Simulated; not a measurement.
# The 1T-PdS2 bilayer (AA) between two gates

Aim: screening and gap of the neutral 1T-PdS2 bilayer (AA) between oppositely charged gates.

Program: an electronic-structure code. Level of theory: plane-wave DFT, PBE-D3(BJ), built-in PAW. Results are calculated unless marked as measured.

### Step 1. Set-up

The cell holds 6 atoms: 4 S and 2 Pd. Its edges and angles: a = 3.550 Å, b = 3.550 Å, c = 45.757 Å, α = 90.0°, β = 90.0°, γ = 120.0°. Regions: layer 1: 1T-PdS2, 3 atoms (2 S and 1 Pd); layer 2: 1T-PdS2, 3 atoms (2 S and 1 Pd). Vacuum lies along c.

Structure file:

```cif
data_structure
_symmetry_space_group_name_H-M 'P 1'
_symmetry_Int_Tables_number 1
_cell_length_a 3.5500
_cell_length_b 3.5500
_cell_length_c 45.7565
_cell_angle_alpha 90.000
_cell_angle_beta 90.000
_cell_angle_gamma 120.000
_cell_volume 499.39
loop_
_atom_site_label
_atom_site_type_symbol
_atom_site_fract_x
_atom_site_fract_y
_atom_site_fract_z
_atom_site_occupancy
S1 S 0.66667 0.33333 0.41961 1
Pd2 Pd 0.00000 0.00000 0.44342 1
S3 S 0.33333 0.66667 0.46722 1
S4 S 0.66667 0.33333 0.53278 1
Pd5 Pd 0.00000 0.00000 0.55658 1
S6 S 0.33333 0.66667 0.58039 1
```

### Step 2. Relaxing the slab

The starting cell is a guess, so the in-plane lattice and the atoms are relaxed first, with the slab cut off from its images along the normal.

Contents of input.yaml:

```yaml
crystal:
  lattice:
    - [3.55, 0.0, 0.0]
    - [-1.775, 3.0743901834, 0.0]
    - [0.0, 0.0, 45.7565264467]
  atoms:
    - { symbol: S, position: [0.6666666667, 0.3333333333, 0.4196122715] }
    - { symbol: Pd, position: [0.0, 0.0, 0.4434150314] }
    - { symbol: S, position: [0.3333333333, 0.6666666667, 0.4672177913] }
    - { symbol: S, position: [0.6666666667, 0.3333333333, 0.5327822087] }
    - { symbol: Pd, position: [0.0, 0.0, 0.5565849686] }
    - { symbol: S, position: [0.3333333333, 0.6666666667, 0.5803877285] }
  periodic: [true, true, false]
kpoints:
  mp_grid: { grid: [12, 12, 1] }
hamiltonian:
  xc: pbe
  dispersion: d3bj
scf:
  occupations: { method: fermi_dirac, width: 0.05 }
  convergence: { dr2_threshold: 1.0e-09 }
relax:
  f_tol: 0.004
  max_steps: 90
  cell: {}
output:
  write_potential: true
  write_density: true
  volumetric_format: npy
```

Command:

```
$ dft run input.yaml --threads 4 --pin off --max-ram 8192MiB --backend cpu --events-out ev --progress --plain --runs-dir out
```

Numbers of over 12 decimals in the logs are rounded to 6 here.

The log of the run:

```text
Warning: relax.cell: scf.convergence.dr2_threshold = 1e-9 eV is looser than the 1.99170778742e-10 eV advised for a relaxation that steers and ends on the stress (1e-10 eV for each atom of the cell: 6, times the square of relax.cell.stress_2d_tol = 0.05 N/m over 17.4 Å (the atoms' height at the walk's start and 5 Å past either face), 2.881e-2 GPa, over a crystal's default 0.05). What an SCF threshold leaves in a stress goes as its square root, and in the free energy as the threshold itself, and one threshold admits the most on a small cell: [figures from the program's tests cut] Set scf.convergence.dr2_threshold to 1.99170778742e-10 eV or tighter. [rest of the remark cut]
Engine: dft, x86_64-unknown-linux-gnu
Pseudopotentials: kind: paw
Pseudopotential: S, paw, valence charge 6, recommended cutoff 420 eV (normal), S.paw
Pseudopotential: Pd, paw, valence charge 18, recommended cutoff 420 eV (normal), Pd.paw
Functional definition: PBE
  parameter kappa = 0.804
  parameter beta = 0.066725
  exchange = pbe_x(kappa = kappa, mu = beta*pi^2/3)
  correlation = pbe_c(beta = beta)
Crystal: 6 atoms, lattice volume = 499.391 Å³
Basis set: ecut = 420 eV, 9639 PW (Γ), exchange–correlation on 48×48×640 points (8 copies of the dense FFT grid, shifted against one another)
Bands: 36, of which v1, the nominal top of the filled ones, is band 30 counted from 1 (29 counted from 0)
Symmetry: 12 space group operations
Space group: P-3m1 (ITA 164), of the structure as read, at distance tolerance 7.9e-5 Å
k-points: 19 of 144
Non-local potential: S, projectors of the file, l = 0: 2, l = 1: 2, l = 2: 2
Non-local potential: Pd, projectors of the file, l = 0: 2, l = 1: 2, l = 2: 2, l = 3: 1
PAW form: soft (Blöchl's): semilocal exchange-correlation on the pseudo side does not see the compensation charge
PAW one-centre angular grid: S, 110 points (default); XC on 64 Gauss nodes
PAW one-centre angular grid: Pd, 590 points (default); XC on 64 Gauss nodes
Initial density: superposition of atomic densities (neutral atoms: chi_scale 0, normalization atom), corrected by the library's trained network
Initial wavefunctions: pseudopotential atomic-orbital guess
Functional: x = pbe(κ = 0.804, μ = 0.219515), c = pbe(β = 0.066725)
SCF iter   1: F=—  HF=-17556.396624 eV  |F-HF|=—  |Δ(HF+E_count)|=         —  Δρ=2.14e-3  dr2=1.55e-2  ethr=1.77e-3  ⟨swp⟩=21.1  Hψ=6188  notcnv=0
preconditioner: auto → Resta (q_TF=auto, 1.917 Å⁻¹)  ε∞=2.6  [insulator: Δε(μ)=0.654 eV  Ē_g=8.582 eV  σ=0.050 eV  W_gap=1.00  n_scr=26 (ndim 8)  ℏωp=11.0 eV  f_vac=0.760  D(μ)=0.01/eV (n_scr^D=0)  ε∞_Penn≈2.6  vacuum switching on, ρ_ref=5.3e-3 e/Å³]
SCF iter   2: F=—  HF=-17556.395441 eV  |F-HF|=—  |Δ(HF+E_count)|=   1.18e-3  Δρ=9.99e-4  dr2=3.65e-3  ethr=2.59e-5  ⟨swp⟩=3.7  Hψ=1876  notcnv=0  defer=4
SCF iter   3: F=—  HF=-17556.396497 eV  |F-HF|=—  |Δ(HF+E_count)|=   1.06e-3  Δρ=5.71e-4  dr2=9.18e-3  ethr=6.08e-6  ⟨swp⟩=3.5  Hψ=1615  notcnv=0  defer=4  recentre
SCF iter   4: F=—  HF=-17556.395602 eV  |F-HF|=—  |Δ(HF+E_count)|=   8.95e-4  Δρ=1.17e-4  dr2=8.65e-5  ethr=6.08e-6  ⟨swp⟩=2.4  Hψ=961  notcnv=0  defer=4
SCF iter   5: F=—  HF=-17556.395538 eV  |F-HF|=—  |Δ(HF+E_count)|=   6.39e-5  Δρ=1.14e-4  dr2=8.09e-5  ethr=1.44e-7  ⟨swp⟩=3.4  Hψ=1628  notcnv=0  defer=4
SCF iter   6: F=—  HF=-17556.395532 eV  |F-HF|=—  |Δ(HF+E_count)|=   5.84e-6  Δρ=3.15e-5  dr2=9.90e-6  ethr=1.35e-7  ⟨swp⟩=3.2  Hψ=1228  notcnv=0  defer=4
SCF iter   7: F=—  HF=-17556.395542 eV  |F-HF|=—  |Δ(HF+E_count)|=   9.24e-6  Δρ=1.58e-5  dr2=4.02e-6  ethr=1.65e-8  ⟨swp⟩=3.1  Hψ=1483  notcnv=0  defer=4
SCF iter   8: F=—  HF=-17556.395628 eV  |F-HF|=—  |Δ(HF+E_count)|=   8.59e-5  Δρ=8.92e-6  dr2=1.21e-6  ethr=6.70e-9  ⟨swp⟩=1.4  Hψ=842  notcnv=0  defer=4
SCF iter   9: F=—  HF=-17556.395628 eV  |F-HF|=—  |Δ(HF+E_count)|=   4.48e-8  Δρ=1.89e-6  dr2=2.02e-8  ethr=2.02e-9  ⟨swp⟩=2.9  Hψ=1290  notcnv=0  defer=4
SCF iter  10: F=—  HF=-17556.395628 eV  |F-HF|=—  |Δ(HF+E_count)|=  6.44e-10  Δρ=9.53e-7  dr2=5.70e-9  ethr=3.37e-11  ⟨swp⟩=3.6  Hψ=1745  notcnv=0  defer=4
SCF iter  11: F=—  HF=-17556.395628 eV  |F-HF|=—  |Δ(HF+E_count)|=  4.84e-10  Δρ=4.63e-7  dr2=2.66e-9  ethr=9.50e-12  ⟨swp⟩=2.7  Hψ=1174  notcnv=0  defer=4
SCF iter  12: F=-17556.395628 eV  HF=-17556.395628 eV  |F-HF|=4.37e-11  |Δ(HF+E_count)|=  3.13e-10  Δρ=1.58e-7  dr2=1.72e-10  ethr=1.67e-12  ⟨swp⟩=9.2  Hψ=5751  notcnv=0
SCF 1 converged in 12 iterations: F = -17556.395628 eV  dr2 = 1.72e-10
  greatest PAW one-centre occupation: 0.999 electrons in one spin orbital (limit 2), on the Pd atom at site 4 (counted from 0), in its partial waves of l = 0
relax step   1: F+E_penalty+E_count = -17556.39562750 eV  Δ(F+E_penalty+E_count) = +0.000e0 eV  max|allowed force component| = 1.744e0 eV/Å  Δτ_max = 0.0000 Å  P = +9.522 N/m  Ω = 499.391 Å³  fix = [c, alpha, beta]  reactions: c +0.000 N/m  (12 SCF iters, accepted)
Crystal: 6 atoms, lattice volume = 494.236 Å³
Basis set: ecut = 420 eV, 9555 PW (Γ), exchange–correlation on 48×48×640 points (8 copies of the dense FFT grid, shifted against one another)
Initial density: handed on by an earlier stage of this run
Initial wavefunctions: those handed on with the density
iter 1 solved again at ethr=3.10e-4 eV; its pass at ethr=3.10e-3 eV (dr2=1.86e-1 eV) is discarded
SCF iter   1: F=—  HF=-17556.942678 eV  |F-HF|=—  |Δ(HF+E_count)|=         —  Δρ=8.24e-3  dr2=1.76e-1  ethr=3.10e-4  ⟨swp⟩=2.5  Hψ=5253  notcnv=0
preconditioner: auto → LDOS  [insulator: Δε(μ)=0.347 eV  Ē_g=8.173 eV  σ=0.050 eV  W_gap=0.94  n_scr=26 (ndim 8)  ℏωp=11.1 eV  f_vac=0.756  D(μ)=0.15/eV (n_scr^D=2)  ε∞_Penn≈2.8  β→1.0]
SCF iter   2: F=—  HF=-17557.000710 eV  |F-HF|=—  |Δ(HF+E_count)|=   5.80e-2  Δρ=5.38e-3  dr2=8.85e-1  ethr=2.94e-4  ⟨swp⟩=4.9  Hψ=1629  notcnv=0  defer=2  recentre
preconditioner: auto → Resta (q_TF=auto, 1.920 Å⁻¹)  ε∞=2.8  [insulator: Δε(μ)=0.486 eV  Ē_g=8.200 eV  σ=0.050 eV  W_gap=0.98  n_scr=26 (ndim 8)  ℏωp=11.1 eV  f_vac=0.757  D(μ)=0.04/eV (n_scr^D=0)  ε∞_Penn≈2.8  vacuum switching on, ρ_ref=4.9e-3 e/Å³  β→0.5]
SCF iter   3: F=—  HF=-17556.928873 eV  |F-HF|=—  |Δ(HF+E_count)|=   7.18e-2  Δρ=3.40e-3  dr2=1.65e-1  ethr=2.94e-4  ⟨swp⟩=5.2  Hψ=1690  notcnv=0  defer=3
SCF iter   4: F=—  HF=-17556.917003 eV  |F-HF|=—  |Δ(HF+E_count)|=   1.19e-2  Δρ=1.00e-3  dr2=1.65e-3  ethr=2.75e-4  ⟨swp⟩=3.3  Hψ=1026  notcnv=0  defer=3
SCF iter   5: F=—  HF=-17556.918023 eV  |F-HF|=—  |Δ(HF+E_count)|=   1.02e-3  Δρ=3.86e-4  dr2=1.71e-3  ethr=2.74e-6  ⟨swp⟩=3.2  Hψ=1596  notcnv=0  defer=3
[...]
SCF iter   9: F=—  HF=-17556.965891 eV  |F-HF|=—  |Δ(HF+E_count)|=   4.88e-6  Δρ=1.93e-5  dr2=9.35e-6  ethr=5.66e-8  ⟨swp⟩=2.2  Hψ=964  notcnv=0
SCF iter  10: F=—  HF=-17556.965884 eV  |F-HF|=—  |Δ(HF+E_count)|=   7.43e-6  Δρ=2.45e-6  dr2=9.72e-8  ethr=1.56e-8  ⟨swp⟩=2.7  Hψ=1193  notcnv=0
SCF iter  11: F=—  HF=-17556.965973 eV  |F-HF|=—  |Δ(HF+E_count)|=   8.93e-5  Δρ=1.09e-6  dr2=5.86e-9  ethr=1.62e-10  ⟨swp⟩=3.5  Hψ=1653  notcnv=0
SCF iter  12: F=—  HF=-17556.965973 eV  |F-HF|=—  |Δ(HF+E_count)|=   4.38e-9  Δρ=5.44e-7  dr2=2.27e-9  ethr=1.67e-12  ⟨swp⟩=12.3  Hψ=6018  notcnv=0
SCF iter  13: F=-17556.965973 eV  HF=-17556.965973 eV  |F-HF|=1.75e-10  |Δ(HF+E_count)|=   1.35e-9  Δρ=1.13e-7  dr2=3.50e-10  ethr=1.67e-12  ⟨swp⟩=10.1  Hψ=4955  notcnv=0
SCF 3 converged in 13 iterations: F = -17556.965973 eV  dr2 = 3.50e-10
relax step   3: F+E_penalty+E_count = -17556.96597316 eV  Δ(F+E_penalty+E_count) = -4.815e-2 eV  max|allowed force component| = 1.264e-1 eV/Å  Δτ_max = 0.1946 Å  P = +0.673 N/m  Ω = 491.536 Å³  energy of the carried Pulay correction = +3.676e-4 eV  fix = [c, alpha, beta]  reactions: c +0.000 N/m  (13 SCF iters, accepted)
[...]
relax step   4: F+E_penalty+E_count = -17556.93120075 eV  Δ(F+E_penalty+E_count) = +3.477e-2 eV  max|allowed force component| = 3.068e-1 eV/Å  Δτ_max = 0.1950 Å  P = +0.549 N/m  Ω = 495.881 Å³  energy of the carried Pulay correction = +1.635e-4 eV  fix = [c, alpha, beta]  (10 SCF iters, rejected (line search))
[...]
relax step   5: F+E_penalty+E_count = -17556.97306817 eV  Δ(F+E_penalty+E_count) = -7.095e-3 eV  max|allowed force component| = 3.656e-2 eV/Å  Δτ_max = 0.0498 Å  P = +0.195 N/m  Ω = 495.313 Å³  energy of the carried Pulay correction = +1.901e-4 eV  fix = [c, alpha, beta]  reactions: c +0.000 N/m  (11 SCF iters, accepted)
[...]
relax step   6: F+E_penalty+E_count = -17556.97418345 eV  Δ(F+E_penalty+E_count) = -1.115e-3 eV  max|allowed force component| = 6.378e-3 eV/Å  Δτ_max = 0.0271 Å  P = -0.096 N/m  Ω = 497.098 Å³  energy of the carried Pulay correction = +1.067e-4 eV  fix = [c, alpha, beta]  reactions: c -0.000 N/m  (9 SCF iters, accepted)
[...]
relax step   7: F+E_penalty+E_count = -17556.97423523 eV  Δ(F+E_penalty+E_count) = -5.179e-5 eV  max|allowed force component| = 1.404e-3 eV/Å  Δτ_max = 0.0028 Å  P = -0.001 N/m  Ω = 496.827 Å³  energy of the carried Pulay correction = +1.193e-4 eV  fix = [c, alpha, beta]  reactions: c -0.000 N/m  (8 SCF iters, accepted)
Initial wavefunctions: pseudopotential atomic-orbital guess (no wavefunctions were taken with the density)
iter 1 solved again at ethr=3.51e-7 eV; its pass at ethr=3.10e-3 eV (dr2=2.11e-4 eV) is discarded
SCF iter   1: F=—  HF=-17556.974156 eV  |F-HF|=—  |Δ(HF+E_count)|=         —  Δρ=4.02e-6  dr2=1.80e-8  ethr=3.51e-7  ⟨swp⟩=5.5  Hψ=8781  notcnv=0
eigensolver tolerance schedule: the retry pair's looser diagonalisation over-reported the residual by 11674.51 of it (diagonalisation noise at an unbounded share of the residual, at the tolerance the schedule requests for it); recorded, not acted on — ethr = c·dr2/N_el stays at c = 1.0e-1
SCF iter   2: F=—  HF=-17556.974127 eV  |F-HF|=—  |Δ(HF+E_count)|=   2.92e-5  Δρ=1.47e-6  dr2=1.63e-8  ethr=3.01e-11  ⟨swp⟩=6.2  Hψ=3028  notcnv=0
SCF iter   3: F=—  HF=-17556.974127 eV  |F-HF|=—  |Δ(HF+E_count)|=   5.25e-9  Δρ=6.13e-7  dr2=2.67e-9  ethr=2.72e-11  ⟨swp⟩=3.2  Hψ=1472  notcnv=0
SCF iter   4: F=-17556.974127 eV  HF=-17556.974127 eV  |F-HF|=2.33e-10  |Δ(HF+E_count)|=   1.02e-9  Δρ=1.81e-7  dr2=5.99e-10  ethr=1.67e-12  ⟨swp⟩=15.8  Hψ=6534  notcnv=0
SCF 8 converged in 4 iterations: F = -17556.974127 eV  dr2 = 5.99e-10
relax step   8: F+E_penalty+E_count = -17556.97412663 eV  Δ(F+E_penalty+E_count) = +1.086e-4 eV  max|allowed force component| = 1.394e-3 eV/Å  Δτ_max = 0.0000 Å  P = -0.005 N/m  Ω = 496.827 Å³  fix = [c, alpha, beta]  reactions: c -0.000 N/m  stress off target by 4.84e-3 N/m on what of the cell is left free  SCF on the basis re-selected at this cell (its energy is not comparable with the rows above)  (4 SCF iters)
basis re-selected at this cell: Δ(F+E_penalty+E_count) = +1.086e-4 eV, ΔP = -0.004 N/m vs the last step (what re-selecting the basis moved, of the pressure what is left beyond the Pulay correction that the steps carried, after the strain that the cell walked since its last selection, with what the two solves' SCF thresholds leave and, on support functions, any second-order correction that the steps lacked; it is no m [...]
WARN: The output density's exchange-correlation potential varies sharply where the density is thin. Do not read a vacuum level from v_tot or v_xc, or from such a field of the output density. On a cell that repeats whose density bears no net charge and no dipole along the vacuum's axis use v_es (v_loc + v_h of the components); under efield.dipole_correction with no amplitude use v_es + v_field, which holds any externa [...]
SCF converged after 4 iterations
Free energy (F): -17556.974127 eV
Harris-Foulkes:  -17556.974127 eV  (|F-HF|=2.33e-10)
Internal energy: -17556.962088 eV  (E = F + TS)
E sigma→0 (E₀):  -17556.968107 eV
Entropy (-TS):   -0.012039 eV (-2.007 meV/atom)
Fermi energy:    -5.394471 eV
--- Per-component energies (eV) ---
  E_band       = -1535.907837
  E_kinetic    = 1447.643868
  E_local      = -264085.051760  (includes V_loc(G=0)·N_el)
  E_nonlocal   = 545.110798
  E_hartree    = 131000.658341
  E_xc         = -724.672248
  E_vxc        = -771.725245  (∫ρ·V_xc dr)
  E_paw        = -9897.997961  (= ΣΔE_a)
  E_vpaw       = -673.197310  (= ΣTr[D̂ρ^β])
  E_aug_tail   = 0.000417  (compensation charges beyond the density's cutoff)
  E_ewald      = 124159.409047
  E_disp       = -2.062590  (pairwise vdW)
  E_smearing   = -0.012039  (= −TS)
  E_closure    = -0.000000  (closes the sum)
  Σ components = -17556.974127   (vs F -17556.974127, Δ=0.00e0)
--- Forces (eV/Å), atoms counted from 1 ---
  atom   1  S      0.00000000     0.00000000    -0.00078158
  atom   2  Pd     0.00000000    -0.00000000     0.00139390
  atom   3  S      0.00000000     0.00000000     0.00029943
  atom   4  S      0.00000000    -0.00000000    -0.00029943
  atom   5  Pd     0.00000000     0.00000000    -0.00139390
  atom   6  S      0.00000000    -0.00000000     0.00078158
  max |Σ_I F_I| component: 2.43e-17 eV/Å
--- 2D stress c σ (N/m, compression-positive) ---
       -0.004836       0.000000       0.000000
        0.000000      -0.004836       0.000000
        0.000000       0.000000      -0.000000
  P = ½ c Tr σ = -0.0048 N/m
--- Band table (eV; the first three rows and the last of 19) ---
  k-point 0: bands = [... 26 lower, -6.7824, -6.3701, -6.3701, -5.4889, -4.2004, -4.2004, -3.6400, -3.6400, ... 2 higher]
  k-point 1: bands = [... 26 lower, -6.7901, -6.4927, -6.3660, -5.3898, -4.4258, -4.3042, -3.9820, -3.6974, ... 2 higher]
  k-point 2: bands = [... 26 lower, -6.8820, -6.5725, -6.4217, -5.8851, -4.7342, -4.4936, -4.3681, -3.8109, ... 2 higher]
  k-point 18: bands = [... 26 lower, -7.7922, -7.7922, -7.2382, -7.2382, -5.2456, -5.2456, -4.0447, -4.0447, ... 2 higher]
  the weakly bound empty levels are not read free of the cell's end (no_gap_told)
--- Relaxed structure (7 steps of the walk, 6 accepted, 1 SCFs on fresh bases) ---
  F+E_penalty+E_count = -17556.97412663 eV   max|allowed force component| = 1.394e-3 eV/Å   (the final SCF, on the basis selected at the relaxed cell)
  cell:  # Å, volume = 496.8275 Å³
    - [3.540878, 0, 0]
    - [-1.770439, 3.066490, 0]
    - [0, 0, 45.7565264467]
  atoms:
    - { symbol: S, position: [0.666667, 0.333333, 0.422702] }
    - { symbol: Pd, position: [-3.2171959008947013e-18, 0, 0.450160] }
    - { symbol: S, position: [0.333333, 0.666667, 0.476920] }
    - { symbol: S, position: [0.666667, 0.333333, 0.523080] }
    - { symbol: Pd, position: [3.2171959008947005e-18, 0, 0.549840] }
    - { symbol: S, position: [0.333333, 0.666667, 0.577298] }
```

The job ended after 41 s (4 threads of Intel Xeon 6975P-C (Granite Rapids), shared host; peak memory 1.1 GiB; 2.6 min of CPU time).

Step by step:

```
step  energy less that of the first step (eV)  largest force component (eV/Å)  volume (Å³)
   1                                   0.0000                          1.7440       499.39
   2                                  -0.5222                          0.1875       494.24
   3                                  -0.5703                          0.1264       491.54
   4                                  -0.5356                          0.3068       495.88
   5                                  -0.5774                          0.0366       495.31
   6                                  -0.5786                          0.0064       497.10
   7                                  -0.5786                          0.0014       496.83
  8*                                  -0.5785                          0.0014       496.83
```

Relaxation steps marked * repeat the geometry before them on a plane-wave basis chosen anew for their cell, so energy and pressure can jump there. Relaxation step 4 was tried and not accepted.

The run keeps the 12 symmetry operations that it works with, so distortions that break them were not tested.

```
cell as run  before  after  change
      a (Å)   3.550  3.541  -0.3 %
      b (Å)   3.550  3.541  -0.3 %
```

The atoms that moved most (Å, along periodic axes as changes of fractional coordinates times the final cell, across vacuum about the mean position):

```
atom     dx     dy      dz  length
  S3  0.000  0.000   0.444   0.444
  S4  0.000  0.000  -0.444   0.444
 Pd5  0.000  0.000  -0.309   0.309
 Pd2  0.000  0.000   0.309   0.309
  S1  0.000  0.000   0.141   0.141
  S6  0.000  0.000  -0.141   0.141
```

Final coordinates:

```cif
data_structure
_symmetry_space_group_name_H-M 'P 1'
_symmetry_Int_Tables_number 1
_cell_length_a 3.5409
_cell_length_b 3.5409
_cell_length_c 45.7565
_cell_angle_alpha 90.000
_cell_angle_beta 90.000
_cell_angle_gamma 120.000
_cell_volume 496.83
loop_
_atom_site_label
_atom_site_type_symbol
_atom_site_fract_x
_atom_site_fract_y
_atom_site_fract_z
_atom_site_occupancy
S1 S 0.66667 0.33333 0.42270 1
Pd2 Pd 0.00000 0.00000 0.45016 1
S3 S 0.33333 0.66667 0.47692 1
S4 S 0.66667 0.33333 0.52308 1
Pd5 Pd 0.00000 0.00000 0.54984 1
S6 S 0.33333 0.66667 0.57730 1
```

This step gave:

```
energy at zero smearing : -17556.9681 eV
```

The lattice constant a goes from 3.550 to 3.541 Å.

(Part 1 of 3 ends here.)

[Logs are printed without paths, hosts, clocks, repeated set-up lines and the standing remarks that a program may print on its own settings, such as how far it seeks lower states.]

[Hosts, paths, dates, database ids (printed as entryN), source tags and the programs' standing remarks are cut or masked in the printed files.]

[Maps of the electrostatic potential energy from the program leave out the sawtooth potential of an applied field or a dipole correction, so their vacuum need not be flat; planar profiles and work functions include it.]
